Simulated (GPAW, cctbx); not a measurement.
## Ba2Nb3: deformation density and structure factors from DFT

Question: by how much does bonding change the X-ray structure factors of Ba2Nb3, how firmly does DFT give the change, and what does a routine refinement make of it?

The cell comes from substitution in a known structure type and wasn't matched to any measured phase. All numbers below are calculated.

### 1. Find the equilibrium geometry

The density hangs on the geometry, so cell and atoms are relaxed first, with the symmetry held. The cutoff is set higher than for the density because stress converges slowly with plane waves.

Settings: GPAW 26.7.0, PBE, 570 eV, 5×5×5 k-points, Fermi–Dirac width 0.1 eV, BFGS to 0.03 eV/Å.

```text
cell
1.0
    -4.502000000    0.000000000    0.000000000
    -2.251000000   -3.654500000    4.601500000
    -2.251000000    3.654500000    4.601500000
Ba Nb
2 3
Direct
0.218000000 0.282000000 0.282000000
0.782000000 0.718000000 0.718000000
0.500000000 0.694700000 0.305300000
0.500000000 0.305300000 0.694700000
0.000000000 0.000000000 0.000000000
```

```console
$ OMP_NUM_THREADS=1 mpirun -n 4 gpaw python run.py > gpaw.log
```

```text
BFGS:    0      -27.665126        1.827131
BFGS:    1      -27.742106        1.786410
BFGS:    2      -28.175443        1.545644
BFGS:    3      -28.584713        1.392297
...
BFGS:   20      -30.895522        0.032423
BFGS:   21      -30.895622        0.032614
BFGS:   22      -30.895831        0.027626
cell  4.4675 7.1257 7.1257  46.57 71.73 71.73
volume 154.849 A^3, largest force 0.001 eV/A, largest stress 0.14 GPa
```

The cell moved far, while the k-mesh and basis were chosen for the start, so the final shape may be somewhat biased.

After 22 steps the volume has changed by +2.3 % and the energy by -3.231 eV; the largest stress left is 0.14 GPa. It took 12 min on 4 cores of Arm Neoverse V2 (shared host), peak memory 1.7 GiB.

Relaxed structure: Immm (no. 71), a = 4.4675 Å, b = 5.6339 Å, c = 12.3045 Å, α = 90.00°, β = 90.00°, γ = 90.00°.

```
atom  mult.    x       y       z
 Ba1      4  1/2       0  0.2946
 Nb1      4  1/2  0.2439       0
 Nb2      2    0       0       0
```

### 2. The all-electron density

X-rays see the whole electron density, so the PAW density is rebuilt with its core regions. Subtracting spherical free atoms from the same code cancels the cores and leaves the deformation density Δρ, the part due to bonding.

Settings: PBE, 450 eV, 6×6×6 k-points, Fermi–Dirac width 0.1 eV; primitive cell of 5 atoms.

```console
$ OMP_NUM_THREADS=1 mpirun -n 4 gpaw python run.py > gpaw.log
```

```text
|iter:   1|       0s |  -32.110616 | +0.16 |       |
|iter:   2|       4s |  -32.312938 | -1.12 | -1.10 |
|iter:   3|       8s |  -73.333235 | +0.64 | -1.12 |
...
|iter:  12|      44s |  -30.758011c| -6.01 | -4.04c|
|iter:  13|      48s |  -30.758007c| -6.92 | -4.14c|
|iter:  14|      51s |  -30.758007c| -7.64c| -4.89c|
```

```text
gpts.py:43: UserWarning: Initial realspace grid (24,28,35) inconsistent with symmetries.
gpts.py:43: UserWarning: Initial realspace grid (24,28,35) inconsistent with symmetries.
gpts.py:43: UserWarning: Initial realspace grid (24,28,35) inconsistent with symmetries.
gpts.py:43: UserWarning: Initial realspace grid (24,28,35) inconsistent with symmetries.
gpts.py:70: UserWarning: Using symmetrized grid: (35,35,35).
gpts.py:70: UserWarning: Using symmetrized grid: (35,35,35).
gpts.py:70: UserWarning: Using symmetrized grid: (35,35,35).
gpts.py:70: UserWarning: Using symmetrized grid: (35,35,35).
grid (70, 70, 70)  electrons 235.000  moved by bonding 1.416 e
deformation density beyond 0.5 A of the nuclei: max 0.101, min -0.233 e/A^3
atom        x       y       z   Voronoi charge  moment
Ba1    0.7946  0.2946  0.5892      0.067       0.00
Ba2    0.2054  0.7054  0.4108      0.067       0.00
Nb3    0.5000  0.2439  0.0000     -0.028       0.00
Nb4    0.5000  0.7561  0.0000     -0.028       0.00
Nb5    0.0000  0.0000  0.0000     -0.077       0.00
mean inner potential of superposed free atoms 20.402 V
total magnetic moment 0.000 muB
```

Deformation density in a plane through the shortest contact of the Nb atom at the origin, in 0.01 e/Å³ (clipped at ±99); x from -1.6 to 4.2 Å, y from 2.4 down to -2.4 Å:

```text
  .   .   .   5   9   5  -8   .   .   0  -6  -2   0   0   0   0
-14   . -16  -5   7   6  -7 -11   .  -6  -3   0   1   1   0   0
-15  -2   5   4   9   9   2  -4  -9  -3   4   4   2   1   1   0
 -2   4   9   9   7   8   8   7   6   8   9   4   0   0   2   1
  2   5   5  -1  -7  -2   4  10   9   5   6  -2 -12  -2   4   2
  1   1  -3  -8   . -11  -5   7   7  -5 -12   . -16   2   8   4
  0  -3  -6   .   .   .  -9   6   9   3   .   .   .   5   9   3
  0  -1  -5   0   .  -1  -3   6   7  -1 -20   . -14  -2   8   5
  1   2   1  -1  -4  -6  -3   3   3  -5 -13   2   5   6  10   9
 -1   2   4   3  -1  -2  -1   1   1   0   0   6  10   7   6   7
 -5  -2   1   2   1   0   0   1   1   1   2   5   3  -5  -9  -3
  0   0  -3  -2   0   0   0   0   0   1   1  -1  -3  -9   . -13
  .   .  -4  -5  -1   0   0   0   0   0   0  -4  -5   .   .   .
```

Atoms in or within 0.15 Å of the plane: Nb (3.8, -2.3), Nb (0.0, 0.0), Nb (1.4, 2.3), Nb (2.6, 0.0), Nb (-1.2, 2.3) Å. Dots mark points within about 0.45 Å of a nucleus; large values next to them are atomic features.

Nb gains most (-0.04 e) and Ba loses most (+0.07 e), in averages over each element's sites, as electronegativity suggests. Along the shortest contact from the Nb atom at the map's origin, Nb–Nb at 2.62 Å, Δρ is +0.09 e/Å³ at the midpoint: a bond charge, the mark of covalency. Point values carry grid noise of about 0.01 e/Å³. The run needed 14 iterations, 62 s.

### 3. Structure factors

The Fourier components of Δρ, added to those of the free atoms, give the static X-ray structure factors; the Mott–Bethe relation turns them into the Fourier components V of the potential that fast electrons feel.

```text
static structure factors of the conventional cell: F in electrons, V (Mott-Bethe) in volts
   h  k  l      d  |F| table  |F| free   |F| DFT   change   |V| free  |V| DFT  change %
   0  0  2  6.1523    54.201    53.647    53.878    0.231     1.469    1.340     -8.8
   0  1  1  5.1225    24.583    24.412    24.596    0.184     0.753    0.682     -9.5
   1  0  1  4.1993    18.002    17.894    17.825   -0.070     0.562    0.580      3.2
   1  1  0  3.5005   128.114   128.214   128.798    0.583     3.643    3.538     -2.9
   0  1  3  3.3159   217.492   217.503   217.590    0.088     6.136    6.121     -0.2
   0  0  4  3.0761   287.112   287.056   286.014   -1.041     7.892    8.038      1.8
   1  1  2  3.0425   221.934   221.930   221.567   -0.363     5.959    6.009      0.8
   1  0  3  3.0213   207.714   207.705   207.212   -0.493     5.566    5.632      1.2
   0  2  0  2.8169   117.726   117.770   118.545    0.775     2.903    2.812     -3.1
   0  2  2  2.5612   216.806   216.800   216.360   -0.440     5.286    5.329      0.8
   1  2  1  2.3394   237.724   237.588   235.989   -1.600     5.660    5.789      2.3
   1  1  4  2.3107    17.577    17.663    18.053    0.390     0.320    0.289     -9.6
   0  1  5  2.2551   103.024   103.177   102.980   -0.197     2.206    2.220      0.7
   2  0  0  2.2338   359.074   359.001   357.302   -1.700     8.197    8.322      1.5
```

The largest X-ray change is -1.70 e on 200, 0.5 % of |F|. For electrons V goes as (Z − F)/g², so a change of F counts against Z − F, which is small at low angle and wherever the atoms' terms cancel: |V| of 114 moves by -9.6 % (0.32 to 0.29 V) against +2.2 % in |F|. The last three rows still change by up to 1.70 e; the table stops while the angles are still low. The tabulated Hartree–Fock atoms differ from the free DFT atoms by up to 0.55 e, so the choice of reference atom matters too.

### 4. Convergence

Cutoff and k-mesh: one is changed at a time, to find what the result needs.

```
         run  ΔF 121 (e)  ΔF 004 (e)  ΔF 020 (e)  q(Nb) (e)  moved (e)     time
450 eV 6×6×6      -1.600      -1.041      +0.775     -0.044      1.416     62 s
250 eV 6×6×6      -1.620      -1.063      +0.781     -0.045      1.455     30 s
350 eV 6×6×6      -1.603      -1.044      +0.776     -0.046      1.418     34 s
750 eV 6×6×6      -1.601      -1.047      +0.775     -0.045      1.419  2.6 min
450 eV 2×2×2      -1.657      -0.992      +1.000     -0.039      1.511     15 s
450 eV 3×3×3      -1.578      -0.959      +0.724     -0.043      1.421     17 s
```

Within 0.03 e of the base on all three: 250 eV 6×6×6, 350 eV 6×6×6 and 750 eV 6×6×6; the cheapest takes 0.49 of the base's time. The largest error, 0.225 e, comes with 450 eV 2×2×2. Times are from shared hosts.

### 5. Refining ordinary atoms against data with bonding

Routine crystallography fits spherical atoms. To see the bias, intensities are simulated from tabulated atoms plus the DFT change ΔF, so that bonding alone can misfit (10106 reflections of the full sphere, merged to the counts below, to 0.4 Å, 1 % proportional noise plus counting noise, assumed isotropic U as listed, Δρ smeared by the mean U) and refined with cctbx over different ranges.

```csv
range,data,R1,GooF,U Ba1 (true 0.0056),U Nb1 (true 0.0063),U Nb2 (true 0.0063),largest shift (Å),"Δρ max, min (e/Å³)"
all data,1452,0.0055,0.95,0.0056,0.0063,0.0063,0.0001,"0.58, -0.49"
"low resolution, d > 0.84",184,0.0039,1.13,0.0055,0.0062,0.0062,0.0001,"0.28, -0.19"
"high order, d < 0.75",1203,0.0062,0.92,0.0056,0.0063,0.0063,0.0001,"0.47, -0.42"
"occupancies free, d > 0.7",300,0.0040,1.03,0.0056,0.0062,0.0063,0.0001,"0.26, -0.25"
```

With all data GooF is 0.95, so at this noise the bonding hardly shows; the top residual peak lies 1.44 Å from Nb and 1.44 Å from Nb, between them. No U is off by more than 3 s.u. at low resolution. With Ba1 held at 1 and the scale free, the other occupancies refine to Nb1 0.997(0.001) and Nb2 0.999(0.001), on sites that are all full: they absorb part of the misfit, and only ratios to the fixed site mean anything.

### 6. Answer

Bonding moves 1.42 e in the primitive cell of Ba2Nb3 and changes the structure factors of the conventional cell in the table above by at most 1.70 e (200, 0.5 %), and among reflections above 2 % of the strongest by up to 2.2 % (114). The shortest bond, Nb–Nb, has Δρ = +0.09 e/Å³ at its midpoint, a covalent bond charge. Within 0.03 e of the base on all three: 250 eV 6×6×6, 350 eV 6×6×6 and 750 eV 6×6×6; the cheapest takes 0.49 of the base's time. The largest error, 0.225 e, comes with 450 eV 2×2×2. With all data GooF is 0.95, so at this noise the bonding hardly shows. Limits: static density, frozen cores, no spin–orbit coupling.

[Outputs are excerpts: Python notices, other lines and further rows are left out; steps that failed or that the build refused (PBEsol, TPSS) are not shown.]

[Logs are printed without paths, hosts, clocks, repeated set-up lines and the standing remarks that a program may print on its own settings, such as how far it seeks lower states.]
